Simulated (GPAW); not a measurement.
**2H-CrSeTe monolayer: work function by functional and basis**

How far do functional and basis move the work function of 2H-CrSeTe monolayer? Where a layer proves gapped, the work function hangs on where the smearing puts the Fermi level, and the band edges take its place.

Main program and level: GPAW 26.7.0; GPAW, PAW setups; layer in a repeated cell with vacuum, relaxation of atoms and in-plane cell, in the first sound run; inputs show where later runs differ.

**1. Starting point**

The cell holds 3 atoms: 1 Te, 1 Cr and 1 Se. Cell: a = 3.450 Å, b = 3.450 Å, c = 19.212 Å, α = 90.0°, β = 90.0°, γ = 120.0°. Vacuum lies along c.

**2. Relaxing the atoms**

The atoms are relaxed first, since the surface dipole, and with it the work function, follows the positions of the outer layers.

Input file run.py:

```python
import json
import numpy as np
from ase import Atoms
from ase.filters import FrechetCellFilter
from ase.optimize import BFGS
from gpaw import GPAW, PW

slab = Atoms(
    ['Te', 'Cr', 'Se'],
    positions=[
        [-0.00000, 1.99186, 8.00000],
        [0.00000, 0.00000, 9.74937],
        [-0.00000, 1.99186, 11.21168]],
    cell=[[3.45, 0.0, 0.0], [-1.725, 2.98779, 0.0], [0.0, 0.0, 19.2117]],
    pbc=[True, True, True])

slab.calc = GPAW(mode=PW(600), xc='PBE', kpts={'size': (9, 9, 1), 'gamma': True},
                 occupations={'name': 'fermi-dirac', 'width': 0.05}, nbands='160%',
                 convergence={'density': 1e-05}, maxiter=200,
                 symmetry={'tolerance': 1e-3}, txt='slab.txt')
result = {}
# The in-plane cell is free; stress needs a cell that repeats along all three vectors
path = []
opt = BFGS(FrechetCellFilter(slab, mask=[1, 1, 0, 0, 0, 1]), maxstep=0.2)
opt.attach(lambda: path.append((slab.get_potential_energy(), slab.positions.tolist(), slab.get_forces().tolist())))
result['relaxed'] = bool(opt.run(fmax=0.02, steps=45))
result['path'] = path
result['cell'] = slab.cell.tolist()
print('in-plane lattice', slab.cell.cellpar().round(4)[[0, 1, 5]])
energy = slab.get_potential_energy()
fermi = slab.calc.get_fermi_level()
v = slab.calc.get_electrostatic_potential().mean((0, 1)) - fermi
n = slab.calc.get_pseudo_density().mean((0, 1))
L = slab.cell[2, 2]
z = np.arange(len(v)) * L / len(v)
low, high = slab.positions[:, 2].min(), slab.positions[:, 2].max()
below, above = np.interp([low - 5.8, high + 5.8], z, v)
slopes = [np.interp(x, z, np.gradient(v, z)) for x in (low - 5.8, high + 5.8)]
eps = np.array([[slab.calc.get_eigenvalues(k, s) for k in range(len(slab.calc.get_ibz_k_points()))]
                for s in range(slab.calc.get_number_of_spins())]) - fermi
top, bottom = eps[eps < 0].max(), eps[eps > 0].min()
dipole = slab.get_dipole_moment()[2]
print(f'energy {energy:.4f} eV, Fermi level {fermi:.4f} eV, dipole {dipole:.5f} e A')
print(f'potential 5.8 A off the faces, from the Fermi level: lower {below:.4f} eV, upper {above:.4f} eV')
print(f'slope of the potential there: lower {slopes[0]:.5f}, upper {slopes[1]:.5f} eV/A')
print(f'nearest levels on the mesh: {top:.4f} and {bottom:.4f} eV')
print('magnetic moment', round(slab.get_magnetic_moment(), 3))
result.update(energy=energy, fermi=fermi, dipole=dipole, below=below, above=above, slopes=slopes, edges=[top, bottom],
              z=z.tolist(), v=v.tolist(), n=n.tolist(), positions=slab.positions.tolist(),
              forces=slab.get_forces(apply_constraint=False).tolist(), moments=slab.get_magnetic_moments().tolist())
json.dump(result, open('result.json', 'w'))
```

On the command line:

```bash
OMP_NUM_THREADS=1 OPENBLAS_NUM_THREADS=1 python run.py
```

The program printed:

```text
Step          Energy          fmax
BFGS:    0      -16.832784        0.636176
BFGS:    1      -16.845047        0.567854
BFGS:    2      -16.882056        0.453643
BFGS:    3      -16.886396        0.353044
BFGS:    4      -16.892751        0.138647
BFGS:    5      -16.893171        0.106647
BFGS:    6      -16.893634        0.019801
in-plane lattice [  3.3456   3.3456 120.    ]
energy -16.8935 eV, Fermi level -0.4873 eV, dipole -0.06064 e A
potential 5.8 A off the faces, from the Fermi level: lower 4.6047 eV, upper 4.8596 eV
slope of the potential there: lower -0.05881, upper -0.05885 eV/A
nearest levels on the mesh: -0.3486 and 0.2887 eV
magnetic moment 0.0
```

The job ended after 2.6 min (1 thread of Arm Neoverse V1, shared host; peak memory 0.29 GiB).

This run has no spin polarisation, although Cr can carry a moment.

Numbers from this step:

| Property | Result |
| --- | --- |
| dipole along the normal | -0.06064 e·Å |
| levels nearest the Fermi level on the mesh | -0.3486, 0.2887 eV from the Fermi level |

Electrostatic potential energy of an electron (without an applied field's), less the Fermi level, planar mean against z:

z (Å), electrostatic potential energy of an electron (without an applied field's), less the Fermi level, planar mean (eV) and a bar from the least value:
```
      0.0        4.7 ##############################
      0.5        4.7 ##############################
      1.0        4.7 ##############################
      1.5        4.6 ##############################
      2.0        4.6 ##############################
      2.5        4.6 ##############################
      3.0        4.6 ##############################
      3.5        4.5 #############################
      4.0        4.5 #############################
      4.5        4.5 #############################
      5.0        4.4 #############################
      5.5        4.3 #############################
      6.0        4.1 #############################
      6.5        3.1 ############################
      7.0       -0.5 ########################
      7.5      -12.2 ############
      8.0      -24.0 
      8.5      -10.9 #############
      9.0       -4.1 #####################
      9.5      -10.6 ##############
     10.0      -10.3 ##############
     10.5       -5.0 ####################
     11.0      -15.2 #########
     11.5      -14.5 ##########
     12.0       -0.5 ########################
     12.5        3.8 #############################
     13.0        4.8 ##############################
     13.5        5.0 ##############################
     14.0        5.0 ##############################
     14.5        5.0 ##############################
     15.0        5.0 ##############################
     15.5        5.0 ##############################
     16.0        4.9 ##############################
     16.5        4.9 ##############################
     17.0        4.9 ##############################
     17.5        4.8 ##############################
     18.0        4.8 ##############################
     18.5        4.8 ##############################
     19.0        4.7 ##############################
```

The pseudo valence density, planar mean oscillates, so the rows of the table below give means over windows of 1.11 Å about each position, cut where the curve ends. Its maxima inside the range that stand out by 2 % of the span (Å: e/Å³): 7.4: 0.324, 8.6: 0.394, 9.8: 0.508, 10.8: 0.454, 11.7: 0.373. Its minima: 7.9: 0.123, 9.1: 0.335, 10.3: 0.386, 11.3: 0.219.

Pseudo valence density, planar mean against z; means over each step:

```
z (Å)  pseudo valence density, planar mean (e/Å³)
 2.77                                      2.4e-6
 3.88                                      5.2e-5
 4.99                                     0.00118
 6.10                                      0.0258
 7.21                                       0.224
 8.32                                       0.279
 9.43                                       0.413
10.54                                       0.407
11.65                                       0.276
12.76                                      0.0442
13.87                                     0.00171
14.98                                      7.1e-5
16.09                                      3.5e-6
```

The relaxation lowered the energy of the cell by 0.0619 eV (energies extrapolated to zero smearing; the optimiser's log prints free energies). The largest force left on a free atom is 0.020 eV/Å.

**3. Plane waves, PBE**

With the geometry fixed, the planar mean of the potential gives the vacuum level on each side.

This step: GPAW, PAW setups; slab in vacuum (GPAW 26.7.0).

The cell differs from the one that the last finished run ended in (c 19.212 → 19.279 Å).

run.py, as its differences from that of step 2:

```diff
@@ -3,4 +3,2 @@
 from ase import Atoms
-from ase.filters import FrechetCellFilter
-from ase.optimize import BFGS
 from gpaw import GPAW, PW
@@ -10,21 +8,14 @@
     positions=[
-        [-0.00000, 1.99186, 8.00000],
-        [0.00000, 0.00000, 9.74937],
-        [-0.00000, 1.99186, 11.21168]],
-    cell=[[3.45, 0.0, 0.0], [-1.725, 2.98779, 0.0], [0.0, 0.0, 19.2117]],
-    pbc=[True, True, True])
+        [0.00000, 1.93156, 8.00000],
+        [-0.00000, -0.00000, 9.76966],
+        [-0.00000, 1.93156, 11.27846]],
+    cell=[[3.34555, -0.0, 0.0], [-1.67278, 2.89734, 0.0], [0.0, 0.0, 19.2785]],
+    pbc=[True, True, False])
 
-slab.calc = GPAW(mode=PW(600), xc='PBE', kpts={'size': (9, 9, 1), 'gamma': True},
+slab.calc = GPAW(mode=PW(400), xc='PBE', kpts={'size': (9, 9, 1), 'gamma': True},
                  occupations={'name': 'fermi-dirac', 'width': 0.05}, nbands='160%',
                  convergence={'density': 1e-05}, maxiter=200,
+                 poissonsolver={'dipolelayer': 'xy'},
                  symmetry={'tolerance': 1e-3}, txt='slab.txt')
 result = {}
-# The in-plane cell is free; stress needs a cell that repeats along all three vectors
-path = []
-opt = BFGS(FrechetCellFilter(slab, mask=[1, 1, 0, 0, 0, 1]), maxstep=0.2)
-opt.attach(lambda: path.append((slab.get_potential_energy(), slab.positions.tolist(), slab.get_forces().tolist())))
-result['relaxed'] = bool(opt.run(fmax=0.02, steps=45))
-result['path'] = path
-result['cell'] = slab.cell.tolist()
-print('in-plane lattice', slab.cell.cellpar().round(4)[[0, 1, 5]])
 energy = slab.get_potential_energy()
```

The program printed:

```text
energy -16.8391 eV, Fermi level -0.5048 eV, dipole -0.04240 e A
potential 5.8 A off the faces, from the Fermi level: lower 4.3437 eV, upper 5.1320 eV
slope of the potential there: lower -0.00001, upper -0.00003 eV/A
nearest levels on the mesh: -0.3462 and 0.2876 eV
magnetic moment 0.0
```

Run time: 16 s. Hardware: 1 thread; peak memory 0.17 GiB.

This step gave:

- dipole along the normal: -0.04240 e·Å
- levels nearest the Fermi level on the mesh: -0.3462, 0.2876 eV from the Fermi level
- upper work function: 5.132 eV
- lower work function: 4.344 eV
- upper ionisation energy: 5.478 eV

Table of electrostatic potential energy of an electron (without an applied field's), less the Fermi level, planar mean by z:

```
z (Å)  electrostatic potential energy of an electron (without an applied field's), less the Fermi level, planar mean (eV)
  0.0                                                                                                                4.74
  0.5                                                                                                                4.34
  1.0                                                                                                                4.34
  1.5                                                                                                                4.34
  2.0                                                                                                                4.34
  2.5                                                                                                                4.34
  3.0                                                                                                                4.34
  3.5                                                                                                                4.34
  4.0                                                                                                                4.34
  4.5                                                                                                                4.34
  5.0                                                                                                                4.33
  5.5                                                                                                                4.27
  6.0                                                                                                                4.06
  6.5                                                                                                                3.20
  7.0                                                                                                              -0.181
  7.5                                                                                                               -11.2
  8.0                                                                                                               -23.9
  8.5                                                                                                               -11.8
  9.0                                                                                                               -4.10
  9.5                                                                                                               -10.1
 10.0                                                                                                               -10.7
 10.5                                                                                                               -4.89
 11.0                                                                                                               -14.3
 11.5                                                                                                               -15.4
 12.0                                                                                                              -0.934
 12.5                                                                                                                3.72
 13.0                                                                                                                4.81
 13.5                                                                                                                5.06
 14.0                                                                                                                5.11
 14.5                                                                                                                5.13
 15.0                                                                                                                5.13
 15.5                                                                                                                5.13
 16.0                                                                                                                5.13
 16.5                                                                                                                5.13
 17.0                                                                                                                5.13
 17.5                                                                                                                5.13
 18.0                                                                                                                5.13
 18.5                                                                                                                5.13
 19.0                                                                                                                5.03
```

The pseudo valence density, planar mean by z:

z (Å), pseudo valence density, planar mean (e/Å³) and a bar from the least value:
```
     0.00      0.000 
     0.43      0.000 
     1.07      0.000 
     1.50      0.000 
     2.14      0.000 
     2.57      0.000 
     3.00      0.000 
     3.64      0.000 
     4.07      0.000 
     4.71      0.000 
     5.14      0.001 
     5.57      0.004 
     6.21      0.022 #
     6.64      0.070 ####
     7.28      0.286 #################
     7.71      0.251 ###############
     8.14      0.167 ##########
     8.78      0.368 ######################
     9.21      0.341 ####################
     9.85      0.501 ##############################
    10.28      0.386 #######################
    10.92      0.439 ##########################
    11.35      0.220 #############
    11.78      0.352 #####################
    12.42      0.085 #####
    12.85      0.024 #
    13.49      0.003 
    13.92      0.001 
    14.35      0.000 
    14.99      0.000 
    15.42      0.000 
    16.07      0.000 
    16.49      0.000 
    16.92      0.000 
    17.56      0.000 
    17.99      0.000 
    18.64      0.000 
    19.06      0.000
```

The layer is gapped, so the Fermi level lies somewhere inside the gap, set by smearing and numerics, and these work functions are no property of the material; the band edges below the vacuum level are. The potential is flat to 3.3e-5 eV/Å where it is read, so the vacuum is wide enough.

**4. Self-consistent run: xc = "revPBE"**

The same geometry under revPBE, to see how far the functional moves the levels against the vacuum.

run.py, as its differences from that of step 3:

```diff
@@ -14,3 +14,3 @@
 
-slab.calc = GPAW(mode=PW(400), xc='PBE', kpts={'size': (9, 9, 1), 'gamma': True},
+slab.calc = GPAW(mode=PW(400), xc='revPBE', kpts={'size': (9, 9, 1), 'gamma': True},
                  occupations={'name': 'fermi-dirac', 'width': 0.05}, nbands='160%',
```

The program printed:

```text
energy -15.8189 eV, Fermi level -0.4097 eV, dipole -0.04253 e A
potential 5.8 A off the faces, from the Fermi level: lower 4.2376 eV, upper 5.0284 eV
slope of the potential there: lower -0.00002, upper -0.00003 eV/A
nearest levels on the mesh: -0.3457 and 0.2885 eV
magnetic moment 0.0
```

Wall time 15 s (1 thread); peak memory 0.17 GiB.

Numbers from this step:

```yaml
dipole_along_the_normal: -0.04253 e·Å
levels_nearest_the_fermi_level_on_the_mesh: -0.3457, 0.2885 eV from the Fermi level
upper_work_function: 5.028 eV
lower_work_function: 4.238 eV
upper_ionisation_energy: 5.374 eV
```

Table of electrostatic potential energy of an electron (without an applied field's), less the Fermi level, planar mean by z:

z (Å), electrostatic potential energy of an electron (without an applied field's), less the Fermi level, planar mean (eV) and a bar from the least value:
```
      0.0        4.6 ##############################
      0.5        4.2 #############################
      1.0        4.2 #############################
      1.5        4.2 #############################
      2.0        4.2 #############################
      2.5        4.2 #############################
      3.0        4.2 #############################
      3.5        4.2 #############################
      4.0        4.2 #############################
      4.5        4.2 #############################
      5.0        4.2 #############################
      5.5        4.2 #############################
      6.0        4.0 #############################
      6.5        3.1 ############################
      7.0       -0.3 #########################
      7.5      -11.3 #############
      8.0      -24.0 
      8.5      -11.9 ############
      9.0       -4.2 ####################
      9.5      -10.2 ##############
     10.0      -10.8 ##############
     10.5       -5.0 ####################
     11.0      -14.4 ##########
     11.5      -15.5 #########
     12.0       -1.0 ########################
     12.5        3.6 #############################
     13.0        4.7 ##############################
     13.5        5.0 ##############################
     14.0        5.0 ##############################
     14.5        5.0 ##############################
     15.0        5.0 ##############################
     15.5        5.0 ##############################
     16.0        5.0 ##############################
     16.5        5.0 ##############################
     17.0        5.0 ##############################
     17.5        5.0 ##############################
     18.0        5.0 ##############################
     18.5        5.0 ##############################
     19.0        4.9 ##############################
```

The pseudo valence density, planar mean by z:

z (Å), pseudo valence density, planar mean (e/Å³) and a bar from the least value:
```
     0.00      0.000 
     0.64      0.000 
     1.29      0.000 
     1.93      0.000 
     2.57      0.000 
     3.21      0.000 
     3.86      0.000 
     4.50      0.000 
     5.36      0.002 
     6.00      0.012 #
     6.64      0.070 ####
     7.28      0.286 #################
     7.93      0.121 #######
     8.57      0.395 ########################
     9.21      0.341 ####################
     9.85      0.502 ##############################
    10.50      0.402 ########################
    11.14      0.287 #################
    11.78      0.352 #####################
    12.42      0.085 #####
    13.07      0.012 #
    13.71      0.002 
    14.57      0.000 
    15.21      0.000 
    15.85      0.000 
    16.49      0.000 
    17.14      0.000 
    17.78      0.000 
    18.42      0.000 
    19.06      0.000
```

Force by atom:

```
atom  x (eV/Å)  y (eV/Å)  z (eV/Å)   size
 Te1     0.000     0.000    -0.165  0.165
 Cr2     0.000     0.000    -0.026  0.026
 Se3     0.000     0.000     0.191  0.191
```

The highest filled level lies 0.346 eV under the Fermi level, so the ionisation energy from the upper face is 5.028 + 0.346 = 5.374 eV, against 5.478 eV in the base run.

[end of part 1 of 2]

[Logs are printed without paths, hosts, clocks, repeated set-up lines and the standing remarks that a program may print on its own settings, such as how far it seeks lower states.]

[Hosts, paths, dates, database ids (printed as entryN), source tags and the programs' standing remarks are cut or masked in the printed files.]
